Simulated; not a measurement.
## How TiTe2 absorbs and reflects light

Aim: the dielectric function of TiTe2, and the optical constants that follow from it.

Calculated with an electronic-structure code; DFT, PBE, plane-wave PAW, default files, scalar-relativistic, independent-particle optical response without local fields.

### Step 1. Set-up

Symmetry: P-3m1, No. 164, trigonal system. The conventional cell has a = 3.777 Å, b = 3.777 Å, c = 6.498 Å, α = 90.00°, β = 90.00°, γ = 120.00°. Nearest to Te lie 3 Ti at 2.77 Å. Ti has 6 Te at 2.77 Å nearest. Farther neighbours and most contacts between anions are not listed.

### Step 2. Ground state and bands

The self-consistent density comes first; it also tells whether there is a gap, which decides the occupations and the need for a Drude term.

This step: DFT, PBE, plane-wave PAW, default files, scalar-relativistic, ground state.

input.yaml reads:

```yaml
crystal:
  lattice:
    - [3.777, 0.0, 0.0]
    - [-1.8885, 3.2709779501, 0.0]
    - [0.0, 0.0, 6.498]
  atoms:
    - { symbol: Te, position: [0.3333333333, 0.6666666667, 0.7372] }
    - { symbol: Te, position: [0.6666666667, 0.3333333333, 0.2628] }
    - { symbol: Ti, position: [0.0, 0.0, 0.0] }
kpoints:
  mp_grid: { grid: [7, 7, 4] }
  band_path:
    path:
      - [[0.0, 0.0, 0.0], [0.5, 0.0, 0.0], [0.33333333, 0.33333333, 0.0], [0.0, 0.0, 0.0], [0.0, 0.0, 0.5], [0.5, 0.0, 0.5], [0.33333333, 0.33333333, 0.5], [0.0, 0.0, 0.5]]
      - [[0.5, 0.0, 0.5], [0.5, 0.0, 0.0]]
      - [[0.33333333, 0.33333333, 0.0], [0.33333333, 0.33333333, 0.5]]
    npoints: 6
scf:
  occupations: { method: fermi_dirac, width: 0.05 }
  n_extra_bands: 7
hamiltonian:
  xc: pbe
  pseudopotentials: { kind: paw }
output:
  forces: true
  stress: true
  populations: true
  write_bands: true
  write_density: true
  write_potential: true
  elf: true
  volumetric_format: npy
```

On the command line:

```sh
dft run input.yaml --threads 4 --pin off --max-ram 8192MiB --backend cpu --events-out ev --progress --plain --runs-dir out
```

Numbers of over 12 decimals in the logs are rounded to 6 here.

The log of the run:

```text
scf.n_extra_bands = 7 over 22 filled bands (N_el = 44.0): the run solves 29 bands
Engine: dft, x86_64-unknown-linux-gnu
Pseudopotentials: kind: paw
Pseudopotential: Te, paw, valence charge 16, recommended cutoff 420 eV (normal), Te.paw
Pseudopotential: Ti, paw, valence charge 12, recommended cutoff 420 eV (normal), Ti.paw
Functional definition: PBE
  parameter kappa = 0.804
  parameter beta = 0.066725
  exchange = pbe_x(kappa = kappa, mu = beta*pi^2/3)
  correlation = pbe_c(beta = beta)
Crystal: 3 atoms, lattice volume = 80.279 Å³
Basis set: ecut = 420 eV, 1581 PW (Γ), exchange–correlation on 54×54×90 points (8 copies of the dense FFT grid, shifted against one another)
Bands: 29, of which v1, the nominal top of the filled ones, is band 22 counted from 1 (21 counted from 0)
Symmetry: 12 space group operations
Space group: P-3m1 (ITA 164), of the structure as read, at distance tolerance 4.3e-5 Å
k-points: 28 of 196
Non-local potential: Te, projectors of the file, l = 0: 2, l = 1: 2, l = 2: 2, l = 3: 2
Non-local potential: Ti, projectors of the file, l = 0: 3, l = 1: 2, l = 2: 3, l = 3: 1
PAW form: soft (Blöchl's): semilocal exchange-correlation on the pseudo side does not see the compensation charge
PAW one-centre angular grid: Te, 590 points (default); XC on 64 Gauss nodes
PAW one-centre angular grid: Ti, 590 points (default); XC on 64 Gauss nodes
Initial density: superposition of atomic densities (neutral atoms: chi_scale 0, normalization atom), corrected by the library's trained network
Initial wavefunctions: pseudopotential atomic-orbital guess
Functional: x = pbe(κ = 0.804, μ = 0.219515), c = pbe(β = 0.066725)
SCF iter   1: F=—  HF=-16461.683690 eV  |F-HF|=—  |Δ(HF+E_count)|=         —  Δρ=3.12e-3  dr2=1.29e-2  ethr=1.77e-3  ⟨swp⟩=6.5  Hψ=3745  notcnv=0
preconditioner: auto → LDOS  [metal: Δε(μ)=0.104 eV  Ē_g=7.495 eV  σ=0.050 eV  W_gap=0.44  n_scr=22 (ndim 8)  ℏωp=16.6 eV  f_vac=0.014  D(μ)=1.25/eV (n_scr^D=2)  β→1.0]
SCF iter   2: F=—  HF=-16461.684675 eV  |F-HF|=—  |Δ(HF+E_count)|=   9.85e-4  Δρ=3.76e-3  dr2=2.20e-2  ethr=2.92e-5  ⟨swp⟩=2.0  Hψ=1801  notcnv=0  defer=18
SCF iter   3: F=—  HF=-16461.682088 eV  |F-HF|=—  |Δ(HF+E_count)|=   2.59e-3  Δρ=6.51e-4  dr2=7.20e-4  ethr=2.92e-5  ⟨swp⟩=2.8  Hψ=1178  notcnv=0  defer=18
SCF iter   4: F=—  HF=-16461.682028 eV  |F-HF|=—  |Δ(HF+E_count)|=   6.07e-5  Δρ=1.29e-4  dr2=2.35e-5  ethr=1.64e-6  ⟨swp⟩=1.3  Hψ=810  notcnv=0  defer=18
SCF iter   5: F=—  HF=-16461.682010 eV  |F-HF|=—  |Δ(HF+E_count)|=   1.78e-5  Δρ=3.99e-5  dr2=2.38e-6  ethr=5.33e-8  ⟨swp⟩=2.0  Hψ=1379  notcnv=0  defer=18
SCF iter   6: F=-16461.682010 eV  HF=-16461.682010 eV  |F-HF|=4.91e-8  |Δ(HF+E_count)|=   1.98e-7  Δρ=9.89e-6  dr2=4.56e-8  ethr=2.27e-10  ⟨swp⟩=10.7  Hψ=5746  notcnv=0
SCF 1 converged in 6 iterations: F = -16461.682010 eV  dr2 = 4.56e-8
  greatest PAW one-centre occupation: 0.999 electrons in one spin orbital (limit 2), on the Ti atom at site 2 (counted from 0), in its partial waves of l = 0
NSCF: frozen V_eff on 57 k-points
SCF converged after 6 iterations
Free energy (F): -16461.682010 eV
Harris-Foulkes:  -16461.682010 eV  (|F-HF|=4.91e-8)
Internal energy: -16461.671157 eV  (E = F + TS)
E sigma→0 (E₀):  -16461.676583 eV
Entropy (-TS):   -0.010853 eV (-3.618 meV/atom)
Fermi energy:    10.250542 eV
--- Per-component energies (eV) ---
  E_band       = -668.390869
  E_kinetic    = 633.172123
  E_local      = -3434.157863  (includes V_loc(G=0)·N_el)
  E_nonlocal   = -611.954132
  E_hartree    = 2003.355126
  E_xc         = -346.531406
  E_vxc        = -330.931290  (∫ρ·V_xc dr)
  E_paw        = -10372.613091  (= ΣΔE_a)
  E_vpaw       = -931.237022  (= ΣTr[D̂ρ^β])
  E_aug_tail   = -0.000223  (compensation charges beyond the density's cutoff)
  E_ewald      = -4332.941691
  E_smearing   = -0.010853  (= −TS)
  E_closure    = 0.000000  (closes the sum)
  Σ components = -16461.682010   (vs F -16461.682010, Δ=0.00e0)
--- Forces (eV/Å), atoms counted from 1 ---
  atom   1  Te     0.00000000    -0.00000000     0.01190819
  atom   2  Te     0.00000000     0.00000000    -0.01190819
  atom   3  Ti     0.00000000    -0.00000000     0.00000000
  max |Σ_I F_I| component: 1.05e-30 eV/Å
--- Stress (GPa, compression-positive) ---
        0.779159       0.000000      -0.000000
       -0.000000       0.779159      -0.000000
       -0.000000       0.000000       1.092662
  P = ⅓ Tr σ = 0.8837 GPa (8.837 kbar)
--- Band table (eV; the first three rows and the last of 28) ---
  k-point 0: bands = [... 18 lower, 8.5958, 10.6225, 10.6719, 10.6719, 10.8384, 11.3395, 11.3395, 13.3289, ... 3 higher]
  k-point 1: bands = [... 18 lower, 8.6307, 9.2516, 10.6661, 10.6661, 11.1723, 11.1723, 11.2183, 13.5498, ... 3 higher]
  k-point 2: bands = [... 18 lower, 8.6678, 8.6678, 10.6613, 10.6613, 11.0222, 11.0222, 11.2923, 13.7597, ... 3 higher]
  k-point 27: bands = [... 18 lower, 7.0685, 7.3123, 8.5104, 8.6323, 11.0980, 11.1901, 11.5165, 12.8701, ... 3 higher]
--- Löwdin populations: 3 sites ---
  site symbol       q [e]
     0     Te     16.1636
     1     Te     16.1636
     2     Ti     11.4844
  spilling = 0.004281 (of n_electrons = 44.000000)
```

The job ended after 7.2 s (4 threads of Intel Xeon Platinum 8488C (Sapphire Rapids), shared host; peak memory 0.53 GiB; 5.9 s of CPU time).

This step gave:

| Item | Value |
| --- | --- |
| free energy | -16461.6820 eV |
| Fermi energy | 10.25 eV |
| electrons | 44 |
| symmetry operations | 12 |
| pressure | 0.8837 GPa |
| volume | 80.28 Å³ |
| gap on the path | 0 eV |

There are states at the Fermi level within the smearing, so the occupations stay smeared and the carriers get a Drude term. The cell is left with a pressure of 0.9 GPa and forces up to 0.01 eV/Å, as it stands unrelaxed at this level.

The electronic bands at the labelled points (eV, zero at the Fermi level; # counts the bands kept):

```
    point     #5     #6     #7     #8     #9   #10   #11   #12
        Γ  -1.66   0.37   0.42   0.42   0.59  1.09  1.09  3.08
  halfway  -2.34  -1.62  -0.63  -0.56   0.22  1.21  1.27  2.93
        M  -2.70  -2.38  -1.73  -1.11   0.04  1.18  1.50  2.44
  halfway  -2.65  -2.56  -2.26  -1.95   0.80  1.24  1.46  2.41
        K  -3.64  -2.34  -2.33  -2.33   1.00  1.45  1.45  2.09
  halfway  -2.75  -1.91  -1.47  -0.64   0.45  1.32  1.48  2.23
        Γ  -1.66   0.37   0.42   0.42   0.59  1.09  1.09  3.08
  halfway  -1.62  -1.00   0.42   0.42   0.92  0.92  0.97  3.30
        A  -1.58  -1.58   0.41   0.41   0.77  0.77  1.04  3.51
  halfway  -2.15  -1.66  -1.42  -0.56   0.29  1.43  1.60  2.26
        L  -2.39  -2.00  -0.96  -0.59  -0.24  1.17  1.48  2.63
  halfway  -2.59  -2.52  -1.70  -1.30   0.42  1.20  1.35  2.41
        H  -3.67  -3.20  -1.69  -1.69   1.01  1.02  1.02  3.01
  halfway  -2.14  -1.66  -1.54  -1.40   0.68  1.07  1.67  2.26
        A  -1.58  -1.58   0.41   0.41   0.77  0.77  1.04  3.51
jump to L  -2.39  -2.00  -0.96  -0.59  -0.24  1.17  1.48  2.63
  halfway  -2.56  -1.90  -1.65  -0.83  -0.02  1.18  1.50  2.83
        M  -2.70  -2.38  -1.73  -1.11   0.04  1.18  1.50  2.44
jump to K  -3.64  -2.34  -2.33  -2.33   1.00  1.45  1.45  2.09
  halfway  -3.87  -2.70  -1.98  -1.98   1.00  1.20  1.20  2.53
        H  -3.67  -3.20  -1.69  -1.69   1.01  1.02  1.02  3.01
```

Valence density in the ac plane at fractional y = 0.000, with atoms of Ti within 0.2 Å of it. It is the smooth field of the valence electrons, not physical close to the nuclei.

Ten steps, logarithmic in the rise over the least value, from '_' (0.02 × 1e0 e/Å³) to '@' (9.90 × 1e0 e/Å³), each cell a mean:
```
@@@@##==::..........::++%%@@
%%##**--::::::::::::::==**%%
++++--::::::::::::::::--==++
::::::::::::::::::::::::::::
....::::::--------::::::....
......::::----------::::....
......::::--------::::......
____....::::------::::....__
______....::::::::::....____
________..............______
__________..........________
____________......__________
__________........__________
________..............______
______....::::::::....______
____....::::::::::::....____
__......::::------::::......
......::::----------::::....
......::::--------::::::....
::::::::::::----::::::::::::
====--::::::::::::::::::--==
####++--::::::::::::::--**##
@@@@##==::..........::++##@@
@@@@%%==::..........::++%%@@
```
Atoms in or near the plane, at fractional coordinates: Ti at (0.00, 0.00).

ELF in the ac plane at fractional y = 0.000, with atoms of Ti within 0.2 Å of it. It is the smooth field of the valence electrons, not physical close to the nuclei.

Values, 24 rows by 14 columns, each cell a mean:
```
0.22 0.48 0.61 0.27 0.10 0.19 0.32 0.35 0.29 0.16 0.10 0.39 0.61 0.41
0.54 0.60 0.49 0.20 0.18 0.35 0.47 0.49 0.44 0.30 0.16 0.28 0.54 0.59
0.36 0.33 0.22 0.20 0.36 0.54 0.60 0.61 0.59 0.50 0.31 0.18 0.25 0.34
0.07 0.09 0.15 0.36 0.56 0.64 0.63 0.62 0.64 0.64 0.53 0.28 0.13 0.08
0.08 0.12 0.26 0.51 0.63 0.64 0.59 0.57 0.60 0.65 0.62 0.43 0.22 0.10
0.13 0.19 0.34 0.55 0.64 0.61 0.56 0.54 0.57 0.62 0.63 0.49 0.30 0.17
0.13 0.18 0.31 0.51 0.61 0.61 0.57 0.56 0.58 0.61 0.60 0.45 0.27 0.16
0.10 0.14 0.25 0.45 0.58 0.62 0.60 0.59 0.61 0.62 0.56 0.38 0.21 0.12
0.06 0.08 0.15 0.33 0.49 0.59 0.63 0.63 0.62 0.57 0.46 0.26 0.13 0.07
0.03 0.04 0.09 0.20 0.33 0.45 0.52 0.53 0.51 0.42 0.30 0.16 0.07 0.04
0.02 0.02 0.04 0.09 0.15 0.22 0.27 0.28 0.26 0.20 0.14 0.07 0.03 0.02
0.01 0.01 0.02 0.05 0.08 0.11 0.14 0.14 0.13 0.10 0.07 0.04 0.02 0.01
0.01 0.02 0.03 0.07 0.11 0.16 0.20 0.21 0.19 0.15 0.10 0.05 0.03 0.02
0.03 0.04 0.07 0.16 0.28 0.39 0.46 0.47 0.44 0.36 0.25 0.13 0.06 0.03
0.05 0.07 0.14 0.30 0.46 0.57 0.62 0.63 0.61 0.55 0.43 0.24 0.12 0.06
0.08 0.12 0.21 0.41 0.56 0.62 0.62 0.61 0.62 0.61 0.53 0.34 0.18 0.10
0.13 0.17 0.30 0.50 0.60 0.61 0.57 0.56 0.58 0.61 0.59 0.44 0.26 0.16
0.14 0.19 0.34 0.54 0.63 0.60 0.56 0.54 0.57 0.62 0.62 0.49 0.30 0.17
0.09 0.15 0.30 0.53 0.64 0.63 0.58 0.56 0.59 0.64 0.63 0.46 0.25 0.13
0.06 0.09 0.17 0.40 0.59 0.65 0.62 0.61 0.63 0.64 0.56 0.32 0.14 0.08
0.24 0.22 0.17 0.23 0.43 0.59 0.63 0.62 0.62 0.56 0.38 0.19 0.18 0.23
0.55 0.56 0.43 0.18 0.22 0.40 0.51 0.53 0.49 0.35 0.19 0.24 0.48 0.57
0.32 0.53 0.60 0.26 0.11 0.22 0.35 0.38 0.32 0.18 0.11 0.37 0.62 0.48
0.05 0.33 0.60 0.30 0.09 0.15 0.26 0.30 0.24 0.12 0.10 0.42 0.58 0.23
```
Atoms in or near the plane, at fractional coordinates: Ti at (0.00, 0.00).

(Continued in part 2 of 2.)

[Logs are printed without paths, hosts, clocks, repeated set-up lines and the standing remarks that a program may print on its own settings, such as how far it seeks lower states.]

[Hosts, paths, dates, database ids (printed as entryN), source tags and the programs' standing remarks are cut or masked in the printed files.]
